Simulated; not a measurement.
# Angle-resolved view of the (110) face of zinc-blende AlAs (30-atom slab), part 2 of 3

Wanted: the bands by layer, the work function or ionisation potential, and valence spectra of the (110) face of zinc-blende AlAs (30-atom slab).

DFT, PBEsol, plane-wave PAW, scalar-relativistic; PAW set soft_1.

So far: The starting structure; Relaxing the atoms.

**2. Relaxing the atoms (continued)**

Relaxation path:

| step | energy less that of the first step (eV) | largest force component (eV/Å) |
| --- | --- | --- |
| 1 | 0.0000 | 2.4810 |
| 2 | -0.8449 | 0.7174 |
| 3 | -1.0363 | 0.1172 |
| 4 | -1.0509 | 0.0504 |
| 5 | -1.0522 | 0.0356 |
| 6 | -1.0527 | 0.0045 |

Forces are held to the 4 operations that the run works with; a distortion that breaks them can't arise in this run.

The atoms that moved most (Å):

| atom | dx | dy | dz | length |
| --- | --- | --- | --- | --- |
| Al29 | 0.000 | 0.435 | 0.213 | 0.484 |
| Al2 | 0.000 | 0.435 | -0.213 | 0.484 |
| As1 | 0.000 | 0.171 | 0.122 | 0.210 |
| As30 | 0.000 | 0.171 | -0.122 | 0.210 |
| Al3 | 0.000 | -0.035 | 0.130 | 0.135 |
| Al27 | 0.000 | -0.035 | -0.130 | 0.135 |
| As26 | 0.000 | 0.014 | -0.057 | 0.058 |
| As6 | 0.000 | 0.014 | 0.057 | 0.058 |

The relaxed structure:

```cif
data_structure
_symmetry_space_group_name_H-M 'P 1'
_symmetry_Int_Tables_number 1
_cell_length_a 4.0029
_cell_length_b 5.6610
_cell_length_c 42.3205
_cell_angle_alpha 90.000
_cell_angle_beta 90.000
_cell_angle_gamma 90.000
_cell_volume 959.01
loop_
_atom_site_label
_atom_site_type_symbol
_atom_site_fract_x
_atom_site_fract_y
_atom_site_fract_z
_atom_site_occupancy
As1 As 0.50000 0.28026 0.83747 1
Al2 Al 0.00000 0.07677 0.82011 1
Al3 Al 0.50000 0.49376 0.78684 1
As4 As 0.00000 0.74538 0.78392 1
Al5 Al 0.00000 0.99924 0.73641 1
As6 As 0.50000 0.25255 0.73780 1
Al7 Al 0.50000 0.49864 0.68994 1
As8 As 0.00000 0.74936 0.68920 1
Al9 Al 0.00000 0.00030 0.64194 1
As10 As 0.50000 0.25089 0.64219 1
Al11 Al 0.50000 0.50000 0.59459 1
As12 As 0.00000 0.75000 0.59459 1
Al13 Al 0.00000 0.00000 0.54729 1
As14 As 0.50000 0.25000 0.54729 1
Al15 Al 0.50000 0.50000 0.50000 1
As16 As 0.00000 0.75000 0.50000 1
Al17 Al 0.00000 0.00000 0.45271 1
As18 As 0.50000 0.25000 0.45271 1
Al19 Al 0.50000 0.50000 0.40541 1
As20 As 0.00000 0.75000 0.40541 1
Al21 Al 0.00000 0.00030 0.35806 1
As22 As 0.50000 0.25089 0.35781 1
Al23 Al 0.50000 0.49864 0.31006 1
As24 As 0.00000 0.74936 0.31080 1
Al25 Al 0.00000 0.99924 0.26359 1
As26 As 0.50000 0.25255 0.26220 1
Al27 Al 0.50000 0.49376 0.21316 1
As28 As 0.00000 0.74538 0.21608 1
Al29 Al 0.00000 0.07677 0.17989 1
As30 As 0.50000 0.28026 0.16253 1
```

This step gave:

| Item | Value |
| --- | --- |
| free energy | -80074.4289 eV |
| Fermi energy | 3.172 eV |
| symmetry operations | 4 |
| gap on the k-mesh | 0.8867 eV |
| ionisation potential, upper face | 5.343 eV |
| upper vacuum level less the lowest empty level (Kohn–Sham affinity) | 4.456 eV |
| ionisation potential, lower face | 5.343 eV |

The relaxation ends 35 meV an atom lower, with a largest force component of 0.0045 eV/Å on the free atoms.

**3. Bands by layer**

The main run: bands along the zone's path, each state's share in the top and middle regions, the DOS and the planar potential.

File input.yaml:

```yaml
crystal:
  lattice:
    - [4.0029314883, 0.0, 0.0]
    - [0.0, 5.661, 0.0]
    - [0.0, 0.0, 42.3205204181]
  atoms:
    - { symbol: As, position: [0.5, 0.280256621, 0.837471893] }
    - { symbol: Al, position: [0.0, 0.076765927, 0.8201122839] }
    - { symbol: Al, position: [0.5, 0.4937644719, 0.7868399083] }
    - { symbol: As, position: [0.0, 0.7453759637, 0.7839228515] }
    - { symbol: Al, position: [0.0, -0.0007642855, 0.7364137519] }
    - { symbol: As, position: [0.5, 0.2525469737, 0.7378018037] }
    - { symbol: Al, position: [0.5, 0.4986388221, 0.6899356626] }
    - { symbol: As, position: [0.0, 0.7493646832, 0.6892032857] }
    - { symbol: Al, position: [0.0, 0.0003043527, 0.6419367111] }
    - { symbol: As, position: [0.5, 0.2508911727, 0.6421892722] }
    - { symbol: Al, position: [0.5, 0.5, 0.594586065] }
    - { symbol: As, position: [0.0, 0.75, 0.594586065] }
    - { symbol: Al, position: [0.0, 0.0, 0.547293032] }
    - { symbol: As, position: [0.5, 0.25, 0.547293032] }
    - { symbol: Al, position: [0.5, 0.5, 0.5] }
    - { symbol: As, position: [0.0, 0.75, 0.5] }
    - { symbol: Al, position: [0.0, 0.0, 0.452706968] }
    - { symbol: As, position: [0.5, 0.25, 0.452706968] }
    - { symbol: Al, position: [0.5, 0.5, 0.405413935] }
    - { symbol: As, position: [0.0, 0.75, 0.405413935] }
    - { symbol: Al, position: [0.0, 0.0003043527, 0.3580632889] }
    - { symbol: As, position: [0.5, 0.2508911727, 0.3578107278] }
    - { symbol: Al, position: [0.5, 0.4986388221, 0.3100643374] }
    - { symbol: As, position: [0.0, 0.7493646832, 0.3107967143] }
    - { symbol: Al, position: [0.0, -0.0007642855, 0.2635862481] }
    - { symbol: As, position: [0.5, 0.2525469737, 0.2621981963] }
    - { symbol: Al, position: [0.5, 0.4937644719, 0.2131600917] }
    - { symbol: As, position: [0.0, 0.7453759637, 0.2160771485] }
    - { symbol: Al, position: [0.0, 0.076765927, 0.1798877161] }
    - { symbol: As, position: [0.5, 0.280256621, 0.162528107] }
kpoints:
  mp_grid: { grid: [8, 6, 1] }
scf:
  occupations: { method: fermi_dirac, width: 0.02 }
  n_extra_bands: 36
hamiltonian:
  xc: pbesol
  pseudopotentials: { kind: paw, paw: { folder: soft_1 }, xc_functional: pbe }
output:
  forces: true
  write_potential: true
  volumetric_format: []
  dos:
    projected:
      site_lists:
        layer_1: [1, 0]
        layer_2: [2, 3]
        layer_3: [4, 5]
        middle: [14, 15]
        other_layers: [6, 7, 8, 9, 10, 11, 12, 13, 16, 17, 18, 19, 20, 21, 22, 23, 24, 25, 26, 27, 28, 29]
    de: 0.05
    e_range: [-30, 12]
    method: { smearing: { sigma: 0.12, scheme: gaussian } }
  eigenstates:
    kpoints:
      - [0.5, 0.0, 0.0]
      - [0.45, 0.0, 0.0]
      - [0.4, 0.0, 0.0]
      - [0.35, 0.0, 0.0]
      - [0.3, 0.0, 0.0]
      - [0.25, 0.0, 0.0]
      # [... 28 more points ...]
      - [0.5, 0.125, 0.0]
      - [0.5, 0.0625, 0.0]
    e_range: [-8.0, 6.0]
    unfold:
      supercell_matrix: [[1, 0, 0], [0, 1, 0], [0, 0, 1]]
      layers:
        axis: 3
        edges: [0.068012, 0.239137, 0.423388, 0.576612, 0.76086, 0.931986]
```

The run is started by

```sh
$ dft run input.yaml --threads 4 --pin off --max-ram 11264MiB --backend cpu --events-out ev --progress --plain --runs-dir out
```

Numbers of over 12 decimals in the logs are rounded to 6 here.

The program printed:

```text
[...]
Crystal: 30 atoms, lattice volume = 959.008 Å³
Basis set: ecut = 420 eV, 18875 PW (Γ), exchange–correlation on 54×80×576 points (8 copies of the dense FFT grid, shifted against one another)
Bands: 171, of which v1, the nominal top of the filled ones, is band 135 counted from 1 (134 counted from 0)
Symmetry: 4 space group operations
[...]
k-points: 20 of 48 (time reversal used)
[...]
SCF iter   1: F=—  HF=-80078.933985 eV  |F-HF|=—  |Δ(HF+E_count)|=         —  Δρ=3.27e-2  dr2=1.47e1  ethr=3.10e-3  ⟨swp⟩=6.7  Hψ=13997  notcnv=0  defer=100
[...]
SCF iter  11: F=-80074.460811 eV  HF=-80074.460811 eV  |F-HF|=4.77e-8  |Δ(HF+E_count)|=   2.65e-7  Δρ=1.63e-6  dr2=6.39e-8  ethr=3.70e-11  ⟨swp⟩=20.6  Hψ=28861  notcnv=0
SCF 1 converged in 11 iterations: F = -80074.460811 eV  dr2 = 6.39e-8
[...]
NSCF: frozen V_eff on 36 k-points
[...]
SCF converged after 11 iterations
Free energy (F): -80074.460811 eV
[...]
Internal energy: -80074.460811 eV  (E = F + TS)
E sigma→0 (E₀):  -80074.460811 eV
Fermi energy:    3.170981 eV
[...]
--- Forces (eV/Å), atoms counted from 1 ---
  atom   1  As     0.00000000     0.00064729     0.00332508
  atom   2  Al     0.00000000    -0.00095983    -0.00187012
  atom   3  Al     0.00000000    -0.00317956     0.00319268
  atom   4  As     0.00000000     0.00491778    -0.00087055
  atom   5  Al     0.00000000     0.00119190     0.00415011
  atom   6  As     0.00000000     0.00230322    -0.00494177
  atom   7  Al     0.00000000    -0.00426863     0.00100245
  atom   8  As     0.00000000     0.00028365    -0.00316215
  atom   9  Al     0.00000000     0.00009388     0.00078140
  atom  10  As    -0.00000000     0.00264975    -0.00076988
  atom  11  Al    -0.00000000    -0.01032456     0.05060505
  atom  12  As     0.00000000     0.01197646     0.01202688
  atom  13  Al    -0.00000000    -0.00389992     0.00356998
  atom  14  As    -0.00000000    -0.00504798     0.00534853
  atom  15  Al     0.00000000     0.00725785     0.00000000
  atom  16  As     0.00000000    -0.00001025    -0.00000000
  atom  17  Al    -0.00000000    -0.00389992    -0.00356998
  atom  18  As    -0.00000000    -0.00504798    -0.00534853
  atom  19  Al    -0.00000000    -0.01032456    -0.05060505
  atom  20  As     0.00000000     0.01197646    -0.01202688
  atom  21  Al     0.00000000     0.00009388    -0.00078140
  atom  22  As    -0.00000000     0.00264975     0.00076988
  atom  23  Al     0.00000000    -0.00426863    -0.00100245
  atom  24  As     0.00000000     0.00028365     0.00316215
  atom  25  Al     0.00000000     0.00119190    -0.00415011
  atom  26  As     0.00000000     0.00230322     0.00494177
  atom  27  Al     0.00000000    -0.00317956    -0.00319268
  atom  28  As     0.00000000     0.00491778     0.00087055
  atom  29  Al     0.00000000    -0.00095983     0.00187012
  atom  30  As     0.00000000     0.00064729    -0.00332508
  max |Σ_I F_I| component: 1.45e-5 eV/Å
--- Band table (eV; the first three rows and the last of 20) ---
  k-point 0: bands = [... 131 lower, 2.6554, 2.6608, 2.7168, 2.7253, 4.1175, 4.2823, 4.4627, 4.6638, ... 32 higher]
  k-point 1: bands = [... 131 lower, 2.4991, 2.5002, 2.5249, 2.5326, 4.2628, 4.4174, 4.6130, 4.8563, ... 32 higher]
  k-point 2: bands = [... 131 lower, 2.1097, 2.1112, 2.2922, 2.2978, 4.6265, 4.7206, 4.9258, 5.0257, ... 32 higher]
  k-point 19: bands = [... 131 lower, 1.8520, 1.8852, 2.1800, 2.2100, 4.5213, 4.6105, 4.9635, 5.2621, ... 32 higher]
```

Run time: 9.5 min. Hardware: 4 threads of Arm Neoverse V1, shared host; peak memory 6.4 GiB; 38 min of CPU time.

The column dr2 measures how far the density is from self-consistency, as an energy; F and HF (Harris–Foulkes) agree once it is small.

This step gave:

| Quantity | Value |
| --- | --- |
| free energy | -80074.4608 eV |
| Fermi energy | 3.171 eV |
| gap on the k-mesh | 0.8879 eV |
| zero of energy | valence-band maximum |
| share of occupied states in no projected shell | 0.0069 of the occupied states in the window |
| ionisation potential, upper face | 5.346 eV |
| upper vacuum level less the lowest empty level (Kohn–Sham affinity) | 4.458 eV |
| ionisation potential, lower face | 5.346 eV |

A(k,E), total over k along the path and E. Zero: valence-band maximum.

Values in eV⁻¹, 12 rows by 16 columns, each cell a mean:
```
 6.6  6.2  8.3 11.2 12.6 12.9 11.8 13.1 14.2 13.2  9.6 13.1 14.6 10.2  7.4  6.6
 8.5  9.9 11.8 11.8  7.6  6.9  7.3  7.5  9.0 11.6 11.1  8.9  8.2  7.2  8.7  8.4
 8.3  7.9  6.3  5.8  7.5  8.8 10.2 10.2  8.2  3.1  3.3  4.5  4.1  7.5  8.3  8.3
 4.0  3.2  1.2  1.6  3.4  3.0  1.9  1.1  0.7  0.4  0.4  0.9  1.6  2.0  3.1  4.1
 1.1  0.6  0.7  1.5  4.1  3.0  1.2  0.8  0.7  0.6  0.5  0.5  0.5  0.5  0.6  1.2
 3.8  4.2  6.3 10.1 10.2 11.6 14.2 15.8 13.8 11.5  9.0  7.7  7.2  5.5  4.5  3.9
11.3 12.2 10.5  9.4  9.4  9.8 11.0 11.6 13.6 10.4  9.4  9.6  9.3 11.1 10.8 10.9
12.3  9.6 11.6 10.0  7.4  7.4  5.6  3.1  2.4  6.4  8.4  7.7  9.3 10.6 12.7 13.1
 2.4  7.0  6.0  4.9  5.0  3.6  2.7  4.1  5.0  5.6  3.1  3.8  2.8  1.6  1.0  1.3
10.7  8.4  6.9  5.5  5.1  6.3  6.5  5.0  4.9  6.6 11.4  9.6  7.5  9.0 11.2 11.2
 2.4  1.5  1.2  1.9  2.3  1.6  2.1  2.9  2.8  2.1  1.3  4.3  6.4  5.0  2.7  2.5
 0.2  0.2  0.2  0.2  0.2  0.2  0.2  0.2  0.2  0.2  0.2  0.3  0.3  0.3  0.2  0.2
```
Columns: k along the path (Å⁻¹) from 0 to 2.68 (not evenly spaced); rows upwards: E (eV) from -7.25 to 4.92.

A(k,E), top over k along the path and E. Zero: valence-band maximum.

Ten even steps from '_' (0.01 eV⁻¹) to '@' (3.45 eV⁻¹), each cell a mean:
```
::------::--++==++++++++++++++++++======++**--::--==++++++++==--::::::::::
::::::::::::==++========----::--==++++++****++====------==----::::::::::::
--------------==--::::::::::----------::--======------------..::::--------
--------======--::::::::--------------====::::::----::::::--========------
------::....::::==------======++======------------::..........::::::------
........::--::..::--------::::::::----::__________::::::::::--::____......
__..::--..________........____________________________________..----..____
::::..______________________________________________________________..::::
____________________......________________________________________________
............::--==++++++++++++++==--------------::::::::::::::::..........
==------==========------======**%%@@@@%%**++++++========----==============
++++++++========--------====++++++++++**##==----==----------------==++++++
------------============------::..______::++==::::------------==----::----
::::::::::----==--::::::::::::......______..--==::::::--------====++==::::
----::::--====::::::::::::........::::::::..__..----::::::::::......::----
____..----::::::::::::::..................::--..__________________________
..::--::::::..................................----::__________________....
**++==----::::............::::::........::::::----==++========++++**##****
........____......................................::--------==----::......
________________________________________________________....______________
__________________________________________________________________________
__________________________________________________________________________
```
Columns: k along the path (Å⁻¹) from 0 to 2.68 (not evenly spaced); rows upwards: E (eV) from -7.25 to 4.92.

A(k,E), middle over k along the path and E. Zero: valence-band maximum.

Values in eV⁻¹, 12 rows by 16 columns, each cell a mean:
```
1.35 1.22 1.62 2.26 2.67 2.91 2.60 2.95 3.12 2.75 2.11 3.09 3.36 2.32 1.69 1.40
1.81 2.15 2.63 2.83 1.69 1.43 1.44 1.45 1.82 2.62 2.59 1.98 1.82 1.44 1.85 1.78
1.76 1.75 1.36 0.97 1.52 1.84 2.17 2.16 1.70 0.40 0.43 0.81 0.85 1.88 1.86 1.74
0.99 0.58 0.14 0.30 0.65 0.57 0.32 0.18 0.13 0.08 0.07 0.10 0.14 0.11 0.51 1.02
0.11 0.10 0.15 0.33 0.88 0.63 0.23 0.15 0.13 0.11 0.10 0.09 0.09 0.08 0.09 0.11
0.56 0.62 1.15 2.00 2.02 2.33 2.90 3.14 2.68 2.34 1.80 1.51 1.40 0.92 0.68 0.59
2.29 2.67 2.26 1.96 1.92 2.05 2.40 2.77 3.24 2.21 2.08 2.02 1.97 2.46 2.36 2.23
3.13 2.32 2.67 2.19 1.61 1.71 1.30 0.53 0.30 1.53 1.77 1.61 2.03 2.44 3.01 3.27
0.50 1.46 1.25 1.11 1.16 0.75 0.50 0.94 1.22 1.12 0.61 1.06 0.81 0.42 0.23 0.26
2.11 1.74 1.57 1.26 1.15 1.43 1.44 1.05 1.03 1.44 2.64 2.01 1.46 1.79 2.26 2.22
0.71 0.45 0.32 0.50 0.60 0.43 0.59 0.75 0.74 0.58 0.32 1.01 1.55 1.23 0.74 0.73
0.05 0.04 0.04 0.04 0.04 0.04 0.04 0.04 0.04 0.04 0.04 0.06 0.07 0.06 0.05 0.05
```
Columns: k along the path (Å⁻¹) from 0 to 2.68 (not evenly spaced); rows upwards: E (eV) from -7.25 to 4.92.

Peaks of A(k,E) at the labelled points: for each region the eleven nearest the zero at most, each over 6 % of that point's highest, and the highest may be left out; weight and spread sum the levels within three half widths or 0.3 eV, so near peaks share levels. Peaks of the spectral function, the first 40 of 132 rows:

| point | weight on | E (eV) | A (1/eV) | weight near the peak | rms spread of levels (eV) |
| --- | --- | --- | --- | --- | --- |
| X | total | -2.71 | 13.49 | 7 | 0.139 |
| X | total | -2.19 | 26.63 | 13 | 0.144 |
| X | total | -1.63 | 8.796 | 5 | 0.199 |
| X | total | -1.33 | 9.857 | 5 | 0.145 |
| X | total | -0.71 | 7.247 | 3 | 0.147 |
| X | total | 0.91 | 6.821 | 2 | 0.008 |
| X | total | 1.55 | 6.029 | 3 | 0.145 |
| X | total | 1.81 | 5.249 | 3 | 0.212 |
| X | total | 2.29 | 13.03 | 5 | 0.09 |
| X | total | 2.67 | 10.75 | 4 | 0.066 |
| X | total | 2.75 | 10.63 | 4 | 0.066 |
| X | top | -3.03 | 2.532 | 0.808 | 0.055 |
| X | top | -2.09 | 1.336 | 0.69 | 0.136 |
| X | top | -1.95 | 1.435 | 0.789 | 0.176 |
| X | top | -1.35 | 2.769 | 1.324 | 0.124 |
| X | top | -0.71 | 2.496 | 0.844 | 0.094 |
| X | top | 0.91 | 2.353 | 0.732 | 0.008 |
| X | top | 1.57 | 0.337 | 0.116 | 0.135 |
| X | top | 1.83 | 0.365 | 0.183 | 0.217 |
| X | top | 2.31 | 1.478 | 0.538 | 0.086 |
| X | top | 2.67 | 1.586 | 0.567 | 0.064 |
| X | top | 3.13 | 1.37 | 0.521 | 0.105 |
| X | middle | -2.83 | 4.306 | 1.875 | 0.125 |
| X | middle | -2.21 | 8.212 | 3.177 | 0.105 |
| X | middle | -1.63 | 1.612 | 0.68 | 0.172 |
| X | middle | -1.17 | 1.767 | 0.865 | 0.139 |
| X | middle | 1.51 | 2.462 | 0.94 | 0.055 |
| X | middle | 2.29 | 2.695 | 0.96 | 0.08 |
| X | middle | 2.77 | 2.556 | 0.966 | 0.065 |
| X | middle | 3.15 | 1.771 | 0.561 | 0.098 |
| X | middle | 3.49 | 2.649 | 1.282 | 0.115 |
| X | middle | 3.97 | 1.485 | 0.717 | 0.156 |
| X | middle | 4.19 | 1.526 | 0.765 | 0.149 |
| Γ | total | -1.99 | 12.35 | 8 | 0.17 |
| Γ | total | -1.59 | 7.28 | 6 | 0.206 |
| Γ | total | -1.35 | 11.79 | 5 | 0.157 |
| Γ | total | -1.09 | 6.822 | 6 | 0.226 |
| Γ | total | -0.83 | 11.3 | 5 | 0.151 |
| Γ | total | -0.61 | 8.274 | 7 | 0.206 |
| Γ | total | -0.07 | 16.98 | 8 | 0.109 |

The DOS has structure finer than the step of the table below, so its rows give means over 0.5 eV, whole bins alone (the curve runs from -13.6 to 4.67 eV). Peaks (eV: height): total -10.03: 29.1, -5.13: 34.7, -2.03: 25.7, -1.53: 27.8; As 4p -5.13: 18.8, -2.03: 16.5, -1.43: 19.0, 3.47: 5.13; Al 3p -10.03: 7.19, -5.13: 2.71, -2.13: 7.77, 2.97: 8.34; As 4s -10.03: 20.5, 2.97: 2.51; Al 3s -10.43: 2.24, -5.13: 12.2, 3.07: 5.64.

The DOS by E, zero at the valence-band maximum; means over each step; values in states/eV/cell:

| E (eV) | total | As 4p | Al 3p | As 4s | Al 3s |
| --- | --- | --- | --- | --- | --- |
| -12.5 | 0 | 0 | 0 | 0 | 0 |
| -12.0 | 0.483 | 0.00546 | 0.0330 | 0.281 | 0.162 |
| -11.5 | 4.73 | 0.108 | 0.695 | 2.70 | 1.21 |
| -11.0 | 9.70 | 0.262 | 2.02 | 5.75 | 1.64 |
| -10.5 | 19.8 | 0.380 | 4.51 | 12.8 | 1.97 |
| -10.0 | 22.2 | 0.224 | 5.41 | 15.5 | 0.982 |
| -9.5 | 3.17 | 0.0370 | 0.773 | 2.26 | 0.0920 |
| -9.0 | 6.5e-4 | 0 | 1.6e-4 | 4.7e-4 | 1.4e-5 |
| -8.5 | 0 | 0 | 0 | 0 | 0 |
| -8.0 | 0 | 0 | 0 | 0 | 0 |
| -7.5 | 0 | 0 | 0 | 0 | 0 |
| -7.0 | 0 | 0 | 0 | 0 | 0 |
| -6.5 | 0 | 0 | 0 | 0 | 0 |
| -6.0 | 0.0293 | 0.0150 | 0.00579 | 2.0e-4 | 0.00804 |
| -5.5 | 7.33 | 3.94 | 0.936 | 0.130 | 2.27 |
| -5.0 | 25.7 | 13.8 | 2.19 | 0.828 | 8.73 |
| -4.5 | 10.5 | 5.62 | 1.02 | 0.766 | 3.04 |
| -4.0 | 6.43 | 3.46 | 0.705 | 0.633 | 1.58 |
| -3.5 | 8.26 | 4.76 | 2.06 | 0.473 | 0.906 |
| -3.0 | 16.6 | 9.92 | 4.76 | 0.557 | 1.21 |
| -2.5 | 18.0 | 11.0 | 5.41 | 0.430 | 1.03 |
| -2.0 | 23.2 | 14.9 | 6.94 | 0.334 | 0.805 |
| -1.5 | 25.2 | 17.3 | 6.73 | 0.296 | 0.659 |
| -1.0 | 21.8 | 16.1 | 4.93 | 0.219 | 0.317 |
| -0.5 | 14.6 | 11.8 | 2.26 | 0.231 | 0.126 |
| 0.0 | 2.41 | 2.09 | 0.257 | 0.0116 | 0.00787 |
| 0.5 | 0.0161 | 0.00283 | 0.0104 | 0.00161 | 1.8e-4 |
| 1.0 | 0.637 | 0.0689 | 0.442 | 0.0644 | 0.0166 |
| 1.5 | 2.22 | 0.248 | 1.39 | 0.263 | 0.123 |
| 2.0 | 7.67 | 1.04 | 4.14 | 0.817 | 0.945 |
| 2.5 | 14.0 | 2.24 | 5.67 | 1.54 | 2.98 |
| 3.0 | 22.0 | 4.25 | 7.56 | 2.33 | 5.07 |
| 3.5 | 19.9 | 4.44 | 6.51 | 1.62 | 4.38 |
| 4.0 | 16.4 | 3.37 | 6.26 | 1.13 | 2.74 |

[end of part 2 of 3]

[Logs are printed without paths, hosts, clocks, repeated set-up lines and the standing remarks that a program may print on its own settings, such as how far it seeks lower states.]

[Hosts, paths, dates, database ids (printed as entryN), source tags and the programs' standing remarks are cut or masked in the printed files.]

[Maps of the electrostatic potential energy from the program leave out the sawtooth potential of an applied field or a dipole correction, so their vacuum need not be flat; work functions include it.]
